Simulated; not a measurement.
# Calculated records

## 5-layer In2S2 (AB) in a perpendicular field

The cell holds 20 atoms: 10 S and 10 In. Cell: a = 3.881 Å, b = 3.881 Å, c = 55.341 Å, α = 90.0°, β = 90.0°, γ = 120.0°. Regions: layer 1: In2S2, 4 atoms (2 S and 2 In); layer 2: In2S2, 4 atoms (2 S and 2 In); layer 3: In2S2, 4 atoms (2 S and 2 In); layer 4: In2S2, 4 atoms (2 S and 2 In); layer 5: In2S2, 4 atoms (2 S and 2 In). Vacuum lies along c.

```
method                                     : plane-wave DFT, PBE-D3(BJ), built-in PAW (and 1 further level or step)
program                                    : unnamed code
settings of one run                        : cutoff 420 eV, 12×12×1 k-mesh, Fermi-Dirac occupations, smearing width 0.02585 eV, 5 layers, stack 5-layer In2S2 (AB), PAW set soft 2
cost                                       : 6 runs, 65 min in all on 4 threads of Arm Neoverse N1, shared host (the runs of this entry)
notes                                      : The program’s warnings: xc potential rough in thin density. Semilocal functionals give gaps that are too small, and excitons are not included. Spin-orbit coupling is left out, which matters for the bands of elements this heavy.
gap without field                          : 0.951 eV
ionisation energy, upper face              : 5.83 eV
electron affinity, upper face              : 4.88 eV
equivalent conductor thickness, atoms held : 34.4 Å
```

The induced dipole equals that of a perfect conductor 34.42 Å thick, while the outer atoms lie 37.34 Å apart; an out-of-plane ε follows only once a thickness t is chosen, by 1 − 1/ε = 34.42 Å / t. The gap goes from 0.95 eV to 0.27 eV at 0.3 V/Å.

[Logs are printed without paths, hosts, clocks, repeated set-up lines and the standing remarks that a program may print on its own settings, such as how far it seeks lower states.]

[Hosts, paths, dates, database ids (printed as entryN), source tags and the programs' standing remarks are cut or masked in the printed files.]

[Maps of the electrostatic potential energy from the program leave out the sawtooth potential of an applied field or a dipole correction, so their vacuum need not be flat; planar profiles and work functions include it.]
